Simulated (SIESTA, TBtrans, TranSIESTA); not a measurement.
# Green-function transport: 4 layers of MgO(001) between W(100) leads (partly relaxed at zero bias, lead layers held), part 3 of 3

A study of how the conductance of 4 layers of MgO(001) between W(100) leads (partly relaxed at zero bias, lead layers held) changes with the level of theory. The current runs along the third cell vector; the first and last atoms are layers of the leads.

SIESTA 5.4.2, TranSIESTA 5.4.2 and TBtrans 5.4.2; PBE, numerical atomic orbitals (DZP), PseudoDojo norm-conserving files converted to PSML; periodic bulk run (the session's first sound run).

So far, conductance (G₀): step 6 (transmission at zero bias) 0.00108; step 8 (case basis SZP, periodic cell) 0.00108; step 10 (LDA PseudoDojo norm-conserving, case functional LDA, periodic …) 0.00149.

**12. Transmission at zero bias**

This step: PBE, numerical atomic orbitals (DZP), PseudoDojo norm-conserving files converted to PSML; Hamiltonian of the periodic cell between leads' self-energies (TBtrans 5.4.2).

The input, TBT.fdf:

```
TS.Voltage 0 eV
TBT.HS DEV.TSHS
%block TBT.k
  32 0 0 0.0
  0 32 0 0.0
  0 0 1 0.0
%endblock TBT.k
%block TBT.Contour.line
  from -0.62 eV to 0.62 eV
  delta 0.04 eV
  method mid-rule
%endblock TBT.Contour.line
TBT.T.Bulk true
TBT.DOS.Gf true
TBT.T.Eig 0
TBT.Elecs.Eta 0.0001 eV
%include DEV.fdf
```

Run with:

```
$ OMP_NUM_THREADS=1 mpirun -n 4 tbtrans TBT.fdf > dense.tbt0.out
```

What it wrote:

```text
[set-up: chosen lines alone; mixer, timer, moment and ruler lines and repeats of a warning are left out throughout]
                           *  WELCOME TO TBtrans  *
reinit: Reading from file TBT.fdf
reinit: System Label: DEV
tbt: Number of transport k-points = 514
tbt: Electronic temperature (reference)             =  300.0000 K
tbt: No applied bias
tbt:           >> Electrodes <<
tbt: >> Left
tbt:   Chemical shift                               =    0.000000 eV
tbt:   Electronic temperature                       =  300.000000 K
[...]
tbt:   Chemical shift                               =    0.000000 eV
tbt:   Electronic temperature                       =  300.000000 K
tbt:   Electrode self-energy imaginary Eta          =  0.1000E-03 eV
ts:              >> TBtrans contour <<
 Left principal cell is perfect!
 Right principal cell is perfect!
Region (12): [A]-device
  [ 5 -- 16 ]
  [ 1 -- 4 ]
  [ 17 -- 20 ]
  [ 12 -- 16 ]
Region (3): [TRI] device region
tbt: [memory] sum of electrode and sparse: 9.204 MB
tbt: Estimated file size of DEV.TBT.nc: 19.410 MB
[...]
Currents (ensure entire Fermi function window):
Left -> Right, V [V] / I [A]:  0.00000     V /  0.00000     A
Left -> Right, V [V] / P [W]:  0.00000     V /  0.00000     W
```

Run time: 3.4 min. Hardware: 4 MPI ranks of Arm Neoverse V1, shared host; peak memory 0.22 GiB.

One spin. Table of transmission by energy, zero at the Fermi level:

| energy (eV) | transmission |
| --- | --- |
| -0.600 | 5.2e-4 |
| -0.560 | 4.2e-4 |
| -0.520 | 0.00212 |
| -0.480 | 9.1e-4 |
| -0.440 | 0.00421 |
| -0.400 | 0.00437 |
| -0.360 | 0.0159 |
| -0.320 | 0.00225 |
| -0.280 | 7.3e-5 |
| -0.240 | 6.2e-5 |
| -0.200 | 6.6e-5 |
| -0.160 | 1.0e-4 |
| -0.120 | 8.0e-5 |
| -0.080 | 1.0e-4 |
| -0.040 | 2.3e-4 |
| 0.000 | 4.3e-4 |
| 0.040 | 0.00226 |
| 0.080 | 0.00546 |
| 0.120 | 0.00604 |
| 0.160 | 0.0119 |
| 0.200 | 0.0179 |
| 0.240 | 0.0133 |
| 0.280 | 0.0164 |
| 0.320 | 0.0227 |
| 0.360 | 0.0203 |
| 0.400 | 0.0202 |
| 0.440 | 0.0217 |
| 0.480 | 0.0238 |
| 0.520 | 0.0231 |
| 0.560 | 0.0238 |
| 0.600 | 0.0259 |

The conductance is 0.00118 G0, 9.4 % over that of the case periodic cell. That is a thermal mean; T at the Fermi level itself gives 4.3e-4 G0. The layers next to the electrodes carry up to 3.1 times the density of states of their neighbours, as a mean over the energy window, which a clean join to the bulk electrodes would not give, so these densities of states aren't the junction's own. In two junctions of this kind that were run again with their own Hamiltonian in the electrode layers, the excess vanished and the conductance moved by 4 and 5 % (one of them with a smaller broadening too); single k-points can move more. Per area that is a resistance of 1.11 Ω µm².

**13. Levels compared**

This step: transmission of one junction over levels of basis, functional and code, with cost (SIESTA post-processed).

The levels are set side by side. They share one geometry, unless a row names other leads, so they differ by the settings that each row names.

Times from shared hosts. Ladder, by row:

```
                                 level  program  T at E_F, sum over listed spins  conductance (G0)  r.m.s. of T(E) from the first row  core-minutes, all zero-bias steps
                         periodic cell  TBtrans                          4.30e-4          0.001079                                  0                              11.05
              basis SZP, periodic cell  TBtrans                          4.01e-4          0.001081                            0.00306                               5.12
         functional LDA, periodic cell  TBtrans                          6.48e-4           0.00149                           0.005203                              11.04
periodic cell, transverse k mesh 32×32  TBtrans                          4.29e-4          0.001181                           0.004593                              21.36
```

1e-10 stands for smaller values and for energies where a level's lead has no channel. The transmission by energy, zero at the Fermi level:

| energy (eV) | periodic cell | basis SZP, periodic cell | functional LDA, periodic cell | periodic cell, transverse k mesh … |
| --- | --- | --- | --- | --- |
| -0.600 | 6.7e-4 | 6.4e-5 | 0.00105 | 5.2e-4 |
| -0.520 | 1.7e-4 | 1.1e-4 | 2.5e-4 | 0.00212 |
| -0.480 | 1.7e-4 | 0.00369 | 3.1e-4 | 9.1e-4 |
| -0.440 | 1.5e-4 | 9.8e-5 | 5.5e-4 | 0.00421 |
| -0.360 | 0.00271 | 1.6e-4 | 0.0238 | 0.0159 |
| -0.280 | 5.8e-5 | 0.00235 | 4.5e-4 | 7.3e-5 |
| -0.240 | 4.2e-5 | 4.3e-4 | 4.2e-4 | 6.2e-5 |
| -0.200 | 3.0e-5 | 1.6e-4 | 3.6e-4 | 6.6e-5 |
| -0.120 | 7.0e-5 | 8.1e-5 | 1.5e-4 | 8.0e-5 |
| -0.040 | 1.6e-4 | 1.6e-4 | 2.4e-4 | 2.3e-4 |
| 0.000 | 4.3e-4 | 4.0e-4 | 6.5e-4 | 4.3e-4 |
| 0.040 | 0.00218 | 0.00126 | 0.00188 | 0.00226 |
| 0.120 | 0.0113 | 0.0144 | 0.0175 | 0.00604 |
| 0.160 | 0.0160 | 0.00632 | 0.0101 | 0.0119 |
| 0.200 | 0.00951 | 0.00592 | 0.00861 | 0.0179 |
| 0.240 | 0.00960 | 0.00961 | 0.0126 | 0.0133 |
| 0.280 | 0.0154 | 0.0197 | 0.0204 | 0.0164 |
| 0.320 | 0.0208 | 0.0142 | 0.0172 | 0.0227 |
| 0.360 | 0.0159 | 0.0105 | 0.0131 | 0.0203 |
| 0.440 | 0.0127 | 0.0107 | 0.0133 | 0.0217 |
| 0.480 | 0.0141 | 0.0129 | 0.0155 | 0.0238 |
| 0.520 | 0.0163 | 0.0164 | 0.0184 | 0.0231 |
| 0.600 | 0.0240 | 0.0243 | 0.0240 | 0.0259 |

**14. Summary of results**

```yaml
conductance_periodic_cell: 0.00108 G₀
conductance_basis_szp_periodic_cell: 0.00108 G₀
conductance_functional_lda_periodic_cell: 0.00149 G₀
conductance_periodic_cell_transverse_k_mesh_32x32: 0.00118 G₀
```

The conductance is 0.00108 G0 by periodic cell and spans 0.00108 (periodic cell) to 0.00149 G0 (functional LDA, periodic cell) over the 4 levels of the ladder counted here; side tests aren't counted. So the choice matters moderately. In the case periodic cell the junction passes 0.081 % of what the lead's channels allow, which is tunnelling. A band edge or a sharp feature lies within a few thermal energies of the Fermi level, so the conductance differs from T(E_F), and it and the thermopower move with small shifts of the levels. Among rungs that give a conductance the cost spans 5.1 to 21 core-minutes on shared hosts, where costs within about 30 % count as alike and the number of cycles enters too; among the ladder's rungs the cheapest within 10 % of the conductance by periodic cell is basis SZP, periodic cell, a match at the Fermi level that need not hold over the whole curve. The relaxation did not reach its force limit, so the geometry of all these runs is only partly relaxed. In the case functional LDA, periodic cell T(E) doesn't run one way near the Fermi level; it lies from 2.4e-4 to 0.0069 within 0.08 eV. T(E) is not on one transverse mesh throughout (16×16 and 32×32), so differences between cases hold the meshes' errors too. The join to the bulk electrodes is poor in 2 of the transmission runs shown, as the density of states beside them shows, so differences of a few per cent between cases aren't significant. The barrier is strained to the lead's lattice, with one termination and registry; semilocal functionals give it too small a gap. Spin-orbit coupling is left out. Of the session's 16 records, 4 are not shown: repeated electrode runs and relaxations, cycles of the same form as earlier ones, some side tests of settings, or summaries that rest on unsound runs.

[Logs are printed without paths, hosts, clocks, repeated set-up lines and the standing remarks that a program may print on its own settings, such as how far it seeks lower states.]

[Hosts, paths, dates, database ids (printed as entryN), source tags and the programs' standing remarks are cut or masked in the printed files.]

[The hand estimate by Mott's formula is printed only where it lies within 25 % of the full integral.]
